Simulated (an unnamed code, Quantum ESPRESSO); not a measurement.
# Mode couplings of HfTa in the B2 ordering in a second program

Wanted: phonons, linewidths and couplings of HfTa in the B2 ordering from a second program.

Method: DFT PBEsol, scalar-relativistic, plane waves, PAW, in the first sound run; inputs show where later runs differ, in the unnamed code and Quantum ESPRESSO 7.5.

This is a report of a sequence of runs, with most program output left out.

The structure was built from a prototype and need not be the compound's stable phase.

### Step 1. The structure

The structure is cubic, space group Pm-3m (No. 221). Conventional cell: a = 3.436 Å, b = 3.436 Å, c = 3.436 Å, α = 90.00°, β = 90.00°, γ = 90.00°. Nearest to Hf lie 8 Ta at 2.98 Å. Nearest to Ta lie 8 Hf at 2.98 Å. Farther neighbours are not listed.

### Step 2. Relaxing cell and atoms

The structure is brought to rest under this functional.

The input, input.yaml:

```yaml
crystal:
  lattice:
    - [3.43638, 0.0, 0.0]
    - [0.0, 3.43638, 0.0]
    - [0.0, 0.0, 3.43638]
  atoms:
    - { symbol: Hf, position: [0.0, 0.0, 0.0] }
    - { symbol: Ta, position: [0.5, 0.5, 0.5] }
kpoints:
  mp_grid: { grid: [8, 8, 8] }
hamiltonian:
  xc: pbesol
scf:
  occupations: { method: gaussian, width: 0.1 }
output:
  forces: true
  stress: true
  eigenvalues: true
relax:
  adjacent_minimum: "off"
  f_tol: 0.005
  max_steps: 80
  cell: { stress_tol: 0.05 }
```

The run is started by

```console
dft run input.yaml --threads 4 --pin off --max-ram 8192MiB --backend cpu --events-out ev --progress --plain --runs-dir out
```

Elapsed: 4.2 s, on 4 threads of Arm Neoverse V1, shared host; peak memory 0.37 GiB; 14 s of CPU time.

Relaxation path:

```
step  energy less that of the first step (eV)  largest force component (eV/Å)  pressure (GPa)  volume (Å³)
   1                                   0.0000                          0.0000           -7.41        40.58
   2                                   0.1280                          0.0000           17.66        34.93
   3                                  -0.0512                          0.0000           -1.09        38.73
   4                                  -0.0522                          0.0000            0.11        38.43
   5                                  -0.0522                          0.0000            0.00        38.45
   6                                  -0.0517                          0.0000           -0.01        38.45
```

The log counts 1 steps on a newly chosen plane-wave basis, not all of them marked here; energy and pressure can jump at such steps. Relaxation step 2 was tried and not accepted.

```
conventional cell, symmetrised  before  after  change
                         a (Å)   3.436  3.375  -1.8 %
                         b (Å)   3.436  3.375  -1.8 %
                         c (Å)   3.436  3.375  -1.8 %
              volume (Å³/atom)   20.29  19.23  -5.2 %
```

The relaxed structure:

```cif
data_structure
_symmetry_space_group_name_H-M 'P 1'
_symmetry_Int_Tables_number 1
_cell_length_a 3.3753
_cell_length_b 3.3753
_cell_length_c 3.3753
_cell_angle_alpha 90.000
_cell_angle_beta 90.000
_cell_angle_gamma 90.000
_cell_volume 38.45
loop_
_atom_site_label
_atom_site_type_symbol
_atom_site_fract_x
_atom_site_fract_y
_atom_site_fract_z
_atom_site_occupancy
Hf1 Hf 0.00000 0.00000 0.00000 1
Ta2 Ta 0.50000 0.50000 0.50000 1
```

Numbers from this step:

```yaml
pressure: -0.006728 GPa
volume_per_atom: 19.23 Å³
metallic_on_mesh: yes
gap_on_the_k_mesh: 0 eV
```

The largest force is now zero by symmetry and the largest stress component 0.0067 GPa.

### Step 3. Ground state with pw.x

ph.x needs a tightly converged ground state on the same k mesh; the cell is that of the step before.

This step: DFT PBEsol, scalar-relativistic, plane waves, GBRV ultrasoft pseudopotentials (Quantum ESPRESSO 7.5).

The input, pw.in:

```
&control
   calculation = 'scf'
   prefix = 'x'
   outdir = './tmp'
   pseudo_dir = './pseudo'
   tprnfor = .true.
   tstress = .true.
/
&system
   ibrav = 1
   celldm(1) = 6.37831391
   nat = 2
   ntyp = 2
   ecutwfc = 45.0
   ecutrho = 360.0
   occupations = 'smearing'
   smearing = 'gaussian'
   degauss = 0.01469973
   nbnd = 22
/
&electrons
   conv_thr = 1.0d-11
   mixing_beta = 0.5
/
ATOMIC_SPECIES
 Hf    178.4900  Hf.upf
 Ta    180.9479  Ta.upf
ATOMIC_POSITIONS crystal
 Hf     0.000000000   0.000000000   0.000000000
 Ta     0.500000000   0.500000000   0.500000000
K_POINTS automatic
 6 6 6 0 0 0
```

The run is started by

```console
OMP_NUM_THREADS=1 mpirun -n 4 pw.x -nk 4 -in pw.in > pw.x.log
```

Numbers from this step:

```
pressure : 0.593 GPa
```

With these potentials, mesh and smearing the cell is at 0.59 GPa.

### Step 4. Phonons and couplings with ph.x: Gaussian smearing of 0.2 eV

ph.x gives each mode's frequency and linewidth; λ of a mode follows from Gaussian double-delta sums over the k mesh, here at four widths.

The input, ph.in:

```
phonons and couplings
&inputph
   prefix = 'x'
   outdir = './tmp'
   tr2_ph = 1.0d-15
   fildyn = 'x.dyn'
   fildvscf = 'dvscf'
   ldisp = .true.
   nq1 = 2
   nq2 = 2
   nq3 = 2
   electron_phonon = 'simple'
   el_ph_ngauss = 0
   el_ph_sigma = 0.00734986
   el_ph_nsigma = 4
   alpha_mix(1) = 0.5
   amass(1) = 178.49
   amass(2) = 180.9479
/
```

The run is started by

```console
OMP_NUM_THREADS=1 mpirun -n 4 ph.x -nk 4 -in ph.in > ph.x.log
```

Numbers from this step:

| Item | Value |
| --- | --- |
| highest frequency, solved or plainly interpolated | 140.7 cm⁻¹ |

As ph.x prints them, no sum rule imposed; at the zone centre the sum is no linewidth. Double-delta sums:

```
 q1   q2   q3  star  mode  omega (meV)  lambda_q, sigma 0.1 eV  lambda_q, sigma 0.2 eV  lambda_q, sigma 0.3 eV  lambda_q, sigma 0.4 eV  half width at sigma 0.2 (meV)
  0    0    0     1     1       -1.194                       0                       0                       0                       0                              0
  0    0    0     1     2       -1.194                       0                       0                       0                       0                              0
  0    0    0     1     3       -1.194                       0                       0                       0                       0                              0
  0    0    0     1     4        17.44                  0.1122                  0.1368                  0.1264                  0.1124                         0.2614
  0    0    0     1     5        17.44                  0.1122                  0.1368                  0.1264                  0.1124                         0.2614
  0    0    0     1     6        17.44                  0.1122                  0.1368                  0.1264                  0.1124                         0.2614
  0    0  0.5     3     1         6.95                   2.755                   1.426                   1.079                  0.9472                         0.4327
  0    0  0.5     3     2        11.63                  0.2844                   0.243                  0.2186                  0.2113                         0.2065
  0    0  0.5     3     3        11.63                  0.2844                   0.243                  0.2186                  0.2113                         0.2065
  0    0  0.5     3     4        12.44                  0.1533                  0.1237                   0.125                  0.1264                         0.1203
  0    0  0.5     3     5        12.44                  0.1533                  0.1237                   0.125                  0.1264                         0.1203
  0    0  0.5     3     6        14.33                   0.463                  0.2374                    0.18                  0.1567                         0.3061
  0  0.5  0.5     3     1       -8.731                  -0.369                 -0.4235                 -0.4888                 -0.5095                         0.2029
  0  0.5  0.5     3     2       -8.731                  -0.369                 -0.4235                 -0.4888                 -0.5095                         0.2029
  0  0.5  0.5     3     3        13.69                  0.1162                  0.0923                  0.0977                  0.1023                         0.1086
  0  0.5  0.5     3     4        13.89                  0.3441                  0.2729                  0.2798                  0.2769                         0.3309
  0  0.5  0.5     3     5        13.89                  0.3441                  0.2729                  0.2798                  0.2769                         0.3309
  0  0.5  0.5     3     6        14.33                  0.0591                  0.1118                  0.1255                  0.1248                         0.1442
0.5  0.5  0.5     1     1       -7.941                  -1.678                  -1.296                  -1.116                  -1.073                         0.5136
0.5  0.5  0.5     1     2       -7.941                  -1.678                  -1.296                  -1.116                  -1.073                         0.5136
0.5  0.5  0.5     1     3       -7.941                  -1.678                  -1.296                  -1.116                  -1.073                         0.5136
0.5  0.5  0.5     1     4        11.04                  0.7578                  0.4403                  0.3787                  0.3693                         0.3373
0.5  0.5  0.5     1     5        11.04                  0.7578                  0.4403                  0.3787                  0.3693                         0.3373
0.5  0.5  0.5     1     6        11.04                  0.7578                  0.4403                  0.3787                  0.3693                         0.3373
```

### Step 5. Second program, ground state

Changes to pw.in since step 3:

```diff
@@ -13,4 +13,4 @@
    ntyp = 2
-   ecutwfc = 45.0
-   ecutrho = 360.0
+   ecutwfc = 25.0
+   ecutrho = 200.0
    occupations = 'smearing'
```

The run is started by

```console
OMP_NUM_THREADS=1 mpirun -n 4 pw.x -nk 4 -in pw.in > pw.x.log
```

This step gave:

```yaml
pressure: -1.172 GPa
```

With these potentials, mesh and smearing the cell is at -1.2 GPa.

### Step 6. Phonons and couplings with ph.x: Gaussian smearing of 0.2 eV (run 2)

ph.in is that of step 4.

The run is started by

```console
OMP_NUM_THREADS=1 mpirun -n 4 ph.x -nk 4 -in ph.in > ph.x.log
```

This step gave:

| Item | Value |
| --- | --- |
| highest frequency, solved or plainly interpolated | 140.1 cm⁻¹ |

As ph.x prints them, no sum rule imposed; at the zone centre the sum is no linewidth. Double-delta sums:

```
 q1   q2   q3  star  mode  omega (meV)  lambda_q, sigma 0.1 eV  lambda_q, sigma 0.2 eV  lambda_q, sigma 0.3 eV  lambda_q, sigma 0.4 eV  half width at sigma 0.2 (meV)
  0    0    0     1     1       -1.684                       0                       0                       0                       0                              0
  0    0    0     1     2       -1.684                       0                       0                       0                       0                              0
  0    0    0     1     3       -1.684                       0                       0                       0                       0                              0
  0    0    0     1     4        17.37                  0.1132                   0.138                  0.1274                  0.1132                         0.2619
  0    0    0     1     5        17.37                  0.1132                   0.138                  0.1274                  0.1132                         0.2619
  0    0    0     1     6        17.37                  0.1132                   0.138                  0.1274                  0.1132                         0.2619
  0    0  0.5     3     1        6.949                   2.739                   1.422                   1.078                  0.9468                         0.4321
  0    0  0.5     3     2        11.61                  0.2866                  0.2442                  0.2195                  0.2122                         0.2071
  0    0  0.5     3     3        11.61                  0.2866                  0.2442                  0.2195                  0.2122                         0.2071
  0    0  0.5     3     4        12.37                  0.1541                  0.1248                  0.1263                  0.1277                         0.1201
  0    0  0.5     3     5        12.37                  0.1541                  0.1248                  0.1263                  0.1277                         0.1201
  0    0  0.5     3     6         14.3                  0.4634                  0.2378                  0.1804                  0.1571                          0.306
  0  0.5  0.5     3     1       -8.752                 -0.3681                 -0.4226                 -0.4875                  -0.508                         0.2036
  0  0.5  0.5     3     2       -8.752                 -0.3681                 -0.4226                 -0.4875                  -0.508                         0.2036
  0  0.5  0.5     3     3        13.63                  0.1177                  0.0933                  0.0988                  0.1035                         0.1089
  0  0.5  0.5     3     4        13.86                  0.3454                  0.2741                  0.2811                  0.2781                         0.3315
  0  0.5  0.5     3     5        13.86                  0.3454                  0.2741                  0.2811                  0.2781                         0.3315
  0  0.5  0.5     3     6        14.31                  0.0591                   0.112                  0.1259                  0.1251                         0.1443
0.5  0.5  0.5     1     1       -7.941                  -1.677                  -1.296                  -1.115                  -1.072                          0.514
0.5  0.5  0.5     1     2       -7.941                  -1.677                  -1.296                  -1.115                  -1.072                          0.514
0.5  0.5  0.5     1     3       -7.941                  -1.677                  -1.296                  -1.115                  -1.072                          0.514
0.5  0.5  0.5     1     4        11.06                  0.7573                  0.4385                  0.3771                   0.368                         0.3373
0.5  0.5  0.5     1     5        11.06                  0.7573                  0.4385                  0.3771                   0.368                         0.3373
0.5  0.5  0.5     1     6        11.06                  0.7573                  0.4385                  0.3771                   0.368                         0.3373
```

Between step 4 and this run (cutoff 340.142 eV) the value for the highest frequency, solved or plainly interpolated moves from 141 cm⁻¹ to 140 cm⁻¹.

### Step 7. Electron–phonon run: Gaussian smearing of 0.2 eV

A first run on coarse meshes.

This step: DFT PBEsol, scalar-relativistic, plane waves, PAW (unnamed code).

The input, input.yaml:

```yaml
crystal:
  lattice:
    - [3.3752583646, 0.0, 0.0]
    - [0.0, 3.3752583646, 0.0]
    - [0.0, 0.0, 3.3752583646]
  atoms:
    - { symbol: Hf, position: [0.0, 0.0, 0.0] }
    - { symbol: Ta, position: [0.5, 0.5, 0.5] }
kpoints:
  mp_grid: { grid: [6, 6, 6] }
hamiltonian:
  xc: pbesol
scf:
  occupations: { method: gaussian, width: 0.2 }
output:
  eigenvalues: true
phonons:
  method: dfpt
  qmesh: [2, 2, 2]
  temperatures: { t_max: 1000, t_step: 50 }
  qpath:
    path:
      - [[0.0, 0.0, 0.0], [0.0, 0.5, 0.0], [0.5, 0.5, 0.0], [0.0, 0.0, 0.0], [0.5, 0.5, 0.5], [0.0, 0.5, 0.0]]
      - [[0.5, 0.5, 0.5], [0.5, 0.5, 0.0]]
    npoints: 10
  electrical_resistivity:
    mesh: [8, 8, 8]
    temperatures: [20.0, 50.0, 77.0, 100.0, 150.0, 200.0, 300.0, 400.0, 600.0, 800.0]
  electron_occupations: "off"
```

The run is started by

```console
dft run input.yaml --threads 4 --pin off --max-ram 8192MiB --backend cpu --events-out ev --progress --plain --runs-dir out
```

Elapsed: 24 s, on 4 threads; peak memory 0.55 GiB.

The run ended with an error.

The program's message: “electrical resistivity: the mode of lowest frequency at the wavevector [0.0000, -0.5000, -0.5000] is imaginary, -67.36 cm⁻¹ (written negative): the force constants describe an unstable lattice; relax …”

The run stops because a mode is imaginary on the scattering mesh, where no scattering rate is defined; denser k meshes, other smearings and, between solved wavevectors, finer q meshes show whether the instability is real.

[end of part 1 of 2]

[Logs are printed without paths, hosts, clocks, repeated set-up lines and the standing remarks that a program may print on its own settings, such as how far it seeks lower states.]

[Hosts, paths, dates, database ids (printed as entryN), source tags and the programs' standing remarks are cut or masked in the printed files.]
